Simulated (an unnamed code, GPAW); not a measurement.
# Work function of a 7-layer slab of Zn(0001) at several levels, part 2 of 3

Aim: the work function of both faces of a 7-layer slab of Zn(0001), and its spread over functionals and bases.

GPAW 26.7.0 and the unnamed code; unnamed-code plane waves; slab in vacuum with a dipole correction, relaxation (the session's first sound run).

So far, upper work function (eV): step 2 (relaxing the atoms) 4.08.

## 3. Plane waves, PBE

The work function is the vacuum plateau of the electrostatic potential less the Fermi level; a dipole layer lets the two faces have plateaus of their own.

This step: GPAW, PAW setups; slab in vacuum (GPAW 26.7.0).

Contents of run.py:

```python
import json
import numpy as np
from ase import Atoms
from gpaw import GPAW, PW

slab = Atoms(
    ['Zn', 'Zn', 'Zn', 'Zn', 'Zn', 'Zn', 'Zn'],
    positions=[
        [0.00000, 0.00000, 8.00000],
        [2.66000, 1.53575, 10.46848],
        [0.00000, 0.00000, 12.93696],
        [2.66000, 1.53575, 15.40340],
        [-0.00000, 0.00000, 17.86819],
        [2.66000, 1.53575, 20.33551],
        [0.00000, 0.00000, 22.86894]],
    cell=[[2.66, 0.0, 0.0], [1.33, 2.30363, 0.0], [0.0, 0.0, 30.81088]],
    pbc=[True, True, False])

slab.calc = GPAW(mode=PW(400), xc='PBE', kpts={'size': (14, 14, 1), 'gamma': True},
                 occupations={'name': 'fermi-dirac', 'width': 0.1}, nbands='160%',
                 convergence={'density': 1e-05}, maxiter=200,
                 poissonsolver={'dipolelayer': 'xy'},
                 symmetry={'tolerance': 1e-3}, txt='slab.txt')
result = {}
energy = slab.get_potential_energy()
fermi = slab.calc.get_fermi_level()
v = slab.calc.get_electrostatic_potential().mean((0, 1)) - fermi
n = slab.calc.get_pseudo_density().mean((0, 1))
L = slab.cell[2, 2]
z = np.arange(len(v)) * L / len(v)
low, high = slab.positions[:, 2].min(), slab.positions[:, 2].max()
below, above = np.interp([low - 5.8, high + 5.8], z, v)
slopes = [np.interp(x, z, np.gradient(v, z)) for x in (low - 5.8, high + 5.8)]
eps = np.array([[slab.calc.get_eigenvalues(k, s) for k in range(len(slab.calc.get_ibz_k_points()))]
                for s in range(slab.calc.get_number_of_spins())]) - fermi
top, bottom = eps[eps < 0].max(), eps[eps > 0].min()
dipole = slab.get_dipole_moment()[2]
print(f'energy {energy:.4f} eV, Fermi level {fermi:.4f} eV, dipole {dipole:.5f} e A')
print(f'potential 5.8 A off the faces, from the Fermi level: lower {below:.4f} eV, upper {above:.4f} eV')
print(f'slope of the potential there: lower {slopes[0]:.5f}, upper {slopes[1]:.5f} eV/A')
print(f'nearest levels on the mesh: {top:.4f} and {bottom:.4f} eV')
print('magnetic moment', round(slab.get_magnetic_moment(), 3))
result.update(energy=energy, fermi=fermi, dipole=dipole, below=below, above=above, slopes=slopes, edges=[top, bottom],
              z=z.tolist(), v=v.tolist(), n=n.tolist(), positions=slab.positions.tolist(),
              forces=slab.get_forces(apply_constraint=False).tolist(), moments=slab.get_magnetic_moments().tolist())
json.dump(result, open('result.json', 'w'))
```

On the command line:

```console
$ OMP_NUM_THREADS=1 OPENBLAS_NUM_THREADS=1 python run.py
```

Output:

```text
energy -7.7784 eV, Fermi level 1.9426 eV, dipole 0.00080 e A
potential 5.8 A off the faces, from the Fermi level: lower 4.1206 eV, upper 4.0846 eV
slope of the potential there: lower -0.00007, upper 0.00010 eV/A
nearest levels on the mesh: -0.0659 and 0.0166 eV
magnetic moment 0.0
```

Numbers from this step:

| Item | Value |
| --- | --- |
| dipole along the normal | 8.00e-4 e·Å |
| levels nearest the Fermi level on the mesh | -0.06586, 0.01656 eV from the Fermi level |
| upper work function | 4.085 eV |
| lower work function | 4.121 eV |

The electrostatic potential energy of an electron (without an applied field's), less the Fermi level, planar mean oscillates, so the rows of the table below give means over windows of 2.46 Å about each position, cut where the curve ends. Its maxima inside the range that stand out by 2 % of the span (Å: eV): 9.2: 0.652, 11.7: 0.686, 14.1: 0.679, 16.7: 0.666, 19.1: 0.663, 21.6: 0.946. Its minima: 8.0: -17.1, 10.5: -17.3, 12.9: -17.3, 15.4: -17.3, 17.9: -17.3, 20.3: -17.3, 22.9: -17.0.

Table of electrostatic potential energy of an electron (without an applied field's), less the Fermi level, planar mean by z; means over each step:

z (Å), electrostatic potential energy of an electron (without an applied field's), less the Fermi level, planar mean (eV) and a bar from the least value:
```
     1.23        4.1 ##############################
     3.69        4.1 ##############################
     6.15        2.7 ##########################
     8.61       -6.6 
    11.07       -6.7 
    13.53       -6.7 
    15.99       -6.7 
    18.45       -6.7 
    20.91       -6.5 #
    23.37       -5.7 ###
    25.83        4.0 ##############################
    28.29        4.1 ##############################
```

The pseudo valence density, planar mean oscillates, so the rows of the table below give means over windows of 2.57 Å about each position, cut where the curve ends. Its maxima inside the range that stand out by 2 % of the span (Å: e/Å³): 7.9: 2.27, 10.5: 2.37, 12.8: 2.23, 15.4: 2.37, 18.0: 2.21, 20.3: 2.37, 22.9: 2.36. Its minima: 9.2: 0.145, 11.8: 0.149, 14.1: 0.148, 16.7: 0.149, 19.0: 0.148, 21.6: 0.134.

Pseudo valence density, planar mean against z; means over each step:

z (Å), pseudo valence density, planar mean (e/Å³) and a bar:
```
     3.85       0.00 
     6.42       0.16 ######
     8.99       0.83 #############################
    11.56       0.84 ##############################
    14.13       0.85 ##############################
    16.70       0.85 ##############################
    19.27       0.84 ##############################
    21.84       0.78 ############################
    24.41       0.18 ######
    26.98       0.00
```

Force by atom:

| atom | x (eV/Å) | y (eV/Å) | z (eV/Å) | size |
| --- | --- | --- | --- | --- |
| Zn1 | 0.0000 | 0.0000 | -0.0551 | 0.0551 |
| Zn2 | 0.0000 | 0.0000 | 0.0774 | 0.0774 |
| Zn3 | 0.0000 | 0.0000 | -0.0103 | 0.0103 |
| Zn4 | 0.0000 | 0.0000 | -0.0015 | 0.0015 |
| Zn5 | 0.0000 | 0.0000 | -0.0036 | 0.0036 |
| Zn6 | 0.0000 | 0.0000 | 0.0037 | 0.0037 |
| Zn7 | 0.0000 | 0.0000 | -0.0103 | 0.0103 |

The potential is flat to 9.7e-5 eV/Å where it is read, so the vacuum is wide enough. The geometry is the other program's minimum; here the largest force on a free atom is 0.010 eV/Å.

## 4. Self-consistent run: xc = "vdW-DF2"

The same geometry under vdW-DF2, to see how far the functional moves the levels against the vacuum (the van der Waals functionals take revPBE setups).

Edit run.py of step 3 so:

```diff
@@ -18,3 +18,3 @@
 
-slab.calc = GPAW(mode=PW(400), xc='PBE', kpts={'size': (14, 14, 1), 'gamma': True},
+slab.calc = GPAW(mode=PW(400), xc='vdW-DF2', kpts={'size': (14, 14, 1), 'gamma': True},
                  occupations={'name': 'fermi-dirac', 'width': 0.1}, nbands='160%',
```

Output:

```text
energy -415.2976 eV, Fermi level 1.9614 eV, dipole 0.00056 e A
potential 5.8 A off the faces, from the Fermi level: lower 4.3373 eV, upper 4.3082 eV
slope of the potential there: lower -0.00022, upper 0.00031 eV/A
nearest levels on the mesh: -0.0439 and 0.0711 eV
magnetic moment 0.0
```

This step gave:

* dipole along the normal: 5.62e-4 e·Å
* levels nearest the Fermi level on the mesh: -0.04392, 0.07112 eV from the Fermi level
* upper work function: 4.308 eV
* lower work function: 4.337 eV

The electrostatic potential energy of an electron (without an applied field's), less the Fermi level, planar mean oscillates, so the rows of the table below give means over windows of 2.46 Å about each position, cut where the curve ends. Its maxima inside the range that stand out by 2 % of the span (Å: eV): 9.2: 0.274, 11.7: 0.321, 14.1: 0.314, 16.7: 0.302, 19.1: 0.297, 21.6: 0.570. Its minima: 8.0: -17.1, 10.5: -17.3, 12.9: -17.3, 15.4: -17.4, 17.9: -17.3, 20.3: -17.3, 22.9: -17.1.

The electrostatic potential energy of an electron (without an applied field's), less the Fermi level, planar mean by z; means over each step:

z (Å), electrostatic potential energy of an electron (without an applied field's), less the Fermi level, planar mean (eV) and a bar from the least value:
```
     1.23        4.3 ##############################
     3.69        4.3 ##############################
     6.15        2.8 ##########################
     8.61       -6.8 
    11.07       -6.9 
    13.53       -6.9 
    15.99       -6.9 
    18.45       -6.9 
    20.91       -6.7 #
    23.37       -5.7 ###
    25.83        4.2 ##############################
    28.29        4.3 ##############################
```

The pseudo valence density, planar mean oscillates, so the rows of the table below give means over windows of 2.57 Å about each position, cut where the curve ends. Its maxima inside the range that stand out by 2 % of the span (Å: e/Å³): 7.9: 2.27, 10.5: 2.37, 12.8: 2.23, 15.4: 2.37, 18.0: 2.21, 20.3: 2.37, 22.9: 2.36. Its minima: 9.2: 0.138, 11.8: 0.142, 14.1: 0.141, 16.7: 0.142, 19.0: 0.142, 21.6: 0.127.

Pseudo valence density, planar mean against z; means over each step:

z (Å), pseudo valence density, planar mean (e/Å³) and a bar:
```
     1.28       0.00 
     3.85       0.00 
     6.42       0.16 ######
     8.99       0.83 #############################
    11.56       0.84 ##############################
    14.13       0.85 ##############################
    16.70       0.85 ##############################
    19.27       0.84 ##############################
    21.84       0.78 ############################
    24.41       0.18 ######
    26.98       0.00 
    29.55       0.00
```

Force by atom:

| atom | x (eV/Å) | y (eV/Å) | z (eV/Å) | size |
| --- | --- | --- | --- | --- |
| Zn1 | 0.000 | 0.000 | -0.488 | 0.488 |
| Zn2 | 0.000 | 0.000 | 0.066 | 0.066 |
| Zn3 | 0.000 | 0.000 | -0.011 | 0.011 |
| Zn4 | 0.000 | 0.000 | -0.002 | 0.002 |
| Zn5 | 0.000 | 0.000 | -0.002 | 0.002 |
| Zn6 | 0.000 | 0.000 | 0.046 | 0.046 |
| Zn7 | 0.000 | 0.000 | 0.390 | 0.390 |

The upper face's work function is 4.308 eV, against 4.085 eV in the first plane-wave PBE run at this geometry.

## 5. Self-consistent run: xc = "RPBE"

The same geometry under RPBE, to see how far the functional moves the levels against the vacuum.

Edit run.py of step 4 so:

```diff
@@ -18,3 +18,3 @@
 
-slab.calc = GPAW(mode=PW(400), xc='vdW-DF2', kpts={'size': (14, 14, 1), 'gamma': True},
+slab.calc = GPAW(mode=PW(400), xc='RPBE', kpts={'size': (14, 14, 1), 'gamma': True},
                  occupations={'name': 'fermi-dirac', 'width': 0.1}, nbands='160%',
```

Output:

```text
energy -5.1807 eV, Fermi level 2.0875 eV, dipole 0.00083 e A
potential 5.8 A off the faces, from the Fermi level: lower 3.9807 eV, upper 3.9438 eV
slope of the potential there: lower -0.00009, upper 0.00011 eV/A
nearest levels on the mesh: -0.0619 and 0.0058 eV
magnetic moment 0.0
```

This step gave:

```yaml
dipole_along_the_normal: 8.32e-4 e·Å
levels_nearest_the_fermi_level_on_the_mesh: -0.06188, 0.005757 eV from the Fermi level
upper_work_function: 3.944 eV
lower_work_function: 3.981 eV
```

The upper face's work function is 3.944 eV, against 4.085 eV in the first plane-wave PBE run at this geometry.

## 6. Self-consistent run: xc = "revPBE"

The same geometry under revPBE, to see how far the functional moves the levels against the vacuum.

Edit run.py of step 5 so:

```diff
@@ -18,3 +18,3 @@
 
-slab.calc = GPAW(mode=PW(400), xc='RPBE', kpts={'size': (14, 14, 1), 'gamma': True},
+slab.calc = GPAW(mode=PW(400), xc='revPBE', kpts={'size': (14, 14, 1), 'gamma': True},
                  occupations={'name': 'fermi-dirac', 'width': 0.1}, nbands='160%',
```

Output:

```text
energy -5.6117 eV, Fermi level 2.0572 eV, dipole 0.00083 e A
potential 5.8 A off the faces, from the Fermi level: lower 3.9967 eV, upper 3.9599 eV
slope of the potential there: lower -0.00009, upper 0.00011 eV/A
nearest levels on the mesh: -0.0633 and 0.0088 eV
magnetic moment 0.0
```

Numbers from this step:

| Property | Result |
| --- | --- |
| dipole along the normal | 8.27e-4 e·Å |
| levels nearest the Fermi level on the mesh | -0.06330, 0.008770 eV from the Fermi level |
| upper work function | 3.960 eV |
| lower work function | 3.997 eV |

The upper face's work function is 3.960 eV, against 4.085 eV in the first plane-wave PBE run at this geometry.

## 7. OptPBE vdW: xc = "optPBE-vdW"

The same geometry under optPBE-vdW, to see how far the functional moves the levels against the vacuum (the van der Waals functionals take revPBE setups).

Edit run.py of step 6 so:

```diff
@@ -18,3 +18,3 @@
 
-slab.calc = GPAW(mode=PW(400), xc='revPBE', kpts={'size': (14, 14, 1), 'gamma': True},
+slab.calc = GPAW(mode=PW(400), xc='optPBE-vdW', kpts={'size': (14, 14, 1), 'gamma': True},
                  occupations={'name': 'fermi-dirac', 'width': 0.1}, nbands='160%',
```

Output:

```text
energy -86.0155 eV, Fermi level 1.9416 eV, dipole 0.00073 e A
potential 5.8 A off the faces, from the Fermi level: lower 4.2447 eV, upper 4.2106 eV
slope of the potential there: lower -0.00014, upper 0.00017 eV/A
nearest levels on the mesh: -0.0657 and 0.0274 eV
magnetic moment 0.0
```

Numbers from this step:

- dipole along the normal: 7.33e-4 e·Å
- levels nearest the Fermi level on the mesh: -0.06574, 0.02738 eV from the Fermi level
- upper work function: 4.211 eV
- lower work function: 4.245 eV

The electrostatic potential energy of an electron (without an applied field's), less the Fermi level, planar mean oscillates, so the rows of the table below give means over windows of 2.46 Å about each position, cut where the curve ends. Its maxima inside the range that stand out by 2 % of the span (Å: eV): 9.2: 0.476, 11.7: 0.518, 14.1: 0.511, 16.7: 0.498, 19.1: 0.494, 21.6: 0.773. Its minima: 8.0: -17.1, 10.5: -17.3, 12.9: -17.3, 15.4: -17.3, 17.9: -17.3, 20.3: -17.3, 22.9: -17.0.

The electrostatic potential energy of an electron (without an applied field's), less the Fermi level, planar mean by z; means over each step:

| z (Å) | electrostatic potential energy of an electron (without an applied field's), less the Fermi level, planar mean (eV) |
| --- | --- |
| 1.23 | 4.24 |
| 3.69 | 4.24 |
| 6.15 | 2.72 |
| 8.61 | -6.68 |
| 11.07 | -6.75 |
| 13.53 | -6.75 |
| 15.99 | -6.78 |
| 18.45 | -6.76 |
| 20.91 | -6.59 |
| 23.37 | -5.73 |
| 25.83 | 4.10 |
| 28.29 | 4.21 |

The upper face's work function is 4.211 eV, against 4.085 eV in the first plane-wave PBE run at this geometry.

## 8. Self-consistent run: xc = "LDA"

The same geometry under LDA, to see how far the functional moves the levels against the vacuum.

Edit run.py of step 7 so:

```diff
@@ -18,3 +18,3 @@
 
-slab.calc = GPAW(mode=PW(400), xc='optPBE-vdW', kpts={'size': (14, 14, 1), 'gamma': True},
+slab.calc = GPAW(mode=PW(400), xc='LDA', kpts={'size': (14, 14, 1), 'gamma': True},
                  occupations={'name': 'fermi-dirac', 'width': 0.1}, nbands='160%',
```

Output:

```text
energy -12.6554 eV, Fermi level 1.5816 eV, dipole 0.00077 e A
potential 5.8 A off the faces, from the Fermi level: lower 4.4261 eV, upper 4.3910 eV
slope of the potential there: lower -0.00007, upper 0.00011 eV/A
nearest levels on the mesh: -0.0668 and 0.0405 eV
magnetic moment 0.0
```

Numbers from this step:

- dipole along the normal: 7.71e-4 e·Å
- levels nearest the Fermi level on the mesh: -0.06676, 0.04048 eV from the Fermi level
- upper work function: 4.391 eV
- lower work function: 4.426 eV

The upper face's work function is 4.391 eV, against 4.085 eV in the first plane-wave PBE run at this geometry.

## 9. Real-space grid: mode = "fd"

A real-space grid is a second complete basis, so it checks the plane-wave result.

Edit run.py of step 8 so:

```diff
@@ -3,3 +3,3 @@
 from ase import Atoms
-from gpaw import GPAW, PW
+from gpaw import GPAW
 
@@ -18,3 +18,3 @@
 
-slab.calc = GPAW(mode=PW(400), xc='LDA', kpts={'size': (14, 14, 1), 'gamma': True},
+slab.calc = GPAW(mode='fd', h=0.18, xc='PBE', kpts={'size': (14, 14, 1), 'gamma': True},
                  occupations={'name': 'fermi-dirac', 'width': 0.1}, nbands='160%',
```

Output:

```text
energy -8.3188 eV, Fermi level -4.1024 eV, dipole 0.00083 e A
potential 5.8 A off the faces, from the Fermi level: lower 4.1203 eV, upper 4.0845 eV
slope of the potential there: lower -0.00005, upper 0.00005 eV/A
nearest levels on the mesh: -0.0656 and 0.0158 eV
magnetic moment 0.0
```

Numbers from this step:

- dipole along the normal: 8.27e-4 e·Å
- levels nearest the Fermi level on the mesh: -0.06563, 0.01578 eV from the Fermi level
- upper work function: 4.084 eV
- lower work function: 4.120 eV

The upper face's work function is 4.084 eV, against 4.085 eV in the first plane-wave PBE run at this geometry.

## 10. Atomic orbitals: mode = "lcao"

Atom-centred orbitals end a few angstrom from the surface, which tests how much the density's tail matters.

Edit run.py of step 9 so:

```diff
@@ -18,4 +18,4 @@
 
-slab.calc = GPAW(mode='fd', h=0.18, xc='PBE', kpts={'size': (14, 14, 1), 'gamma': True},
-                 occupations={'name': 'fermi-dirac', 'width': 0.1}, nbands='160%',
+slab.calc = GPAW(mode='lcao', basis='dzp', h=0.18, xc='PBE', kpts={'size': (14, 14, 1), 'gamma': True},
+                 occupations={'name': 'fermi-dirac', 'width': 0.1}, nbands='120%',
                  convergence={'density': 1e-05}, maxiter=200,
```

Output:

```text
energy -6.2482 eV, Fermi level -4.1412 eV, dipole 0.00079 e A
potential 5.8 A off the faces, from the Fermi level: lower 4.1586 eV, upper 4.1238 eV
slope of the potential there: lower -0.00000, upper 0.00000 eV/A
nearest levels on the mesh: -0.0650 and 0.0243 eV
magnetic moment 0.0
```

Numbers from this step:

- dipole along the normal: 7.93e-4 e·Å
- levels nearest the Fermi level on the mesh: -0.06500, 0.02427 eV from the Fermi level
- upper work function: 4.124 eV
- lower work function: 4.159 eV

The electrostatic potential energy of an electron (without an applied field's), less the Fermi level, planar mean oscillates, so the rows of the table below give means over windows of 2.51 Å about each position, cut where the curve ends. Its maxima inside the range that stand out by 2 % of the span (Å: eV): 9.2: 0.611, 11.7: 0.654, 14.2: 0.661, 16.7: 0.653, 19.1: 0.643, 21.6: 0.894. Its minima: 8.0: -17.1, 10.5: -17.3, 13.0: -17.1, 15.4: -17.3, 17.9: -17.2, 20.3: -17.3, 22.8: -17.1.

The electrostatic potential energy of an electron (without an applied field's), less the Fermi level, planar mean by z; means over each step:

z (Å), electrostatic potential energy of an electron (without an applied field's), less the Fermi level, planar mean (eV) and a bar from the least value:
```
     1.25        4.2 ##############################
     3.76        4.2 ##############################
     6.27        2.1 ########################
     8.79       -6.7 
    11.29       -6.7 
    13.80       -6.8 
    16.31       -6.8 
    18.82       -6.8 
    21.33       -6.4 #
    23.84       -3.4 #########
    26.35        4.1 ##############################
    28.86        4.1 ##############################
```

The upper face's work function is 4.124 eV, against 4.085 eV in the first plane-wave PBE run at this geometry.

## 11. The ladder

The runs compared:

| no. | run | upper work function (eV) | lower work function (eV) |
| --- | --- | --- | --- |
| 1 | pw | 4.085 | 4.121 |
| 2 | vdW DF2 | 4.308 | 4.337 |
| 3 | RPBE | 3.944 | 3.981 |
| 4 | revPBE | 3.960 | 3.997 |
| 5 | optPBE vdW | 4.211 | 4.245 |
| 6 | LDA | 4.391 | 4.426 |
| 7 | fd | 4.084 | 4.120 |
| 8 | lcao | 4.124 | 4.159 |

(Part 2 of 3 ends here.)

[Logs are printed without paths, hosts, clocks, repeated set-up lines and the standing remarks that a program may print on its own settings, such as how far it seeks lower states.]

[Hosts, paths, dates, database ids (printed as entryN), source tags and the programs' standing remarks are cut or masked in the printed files.]
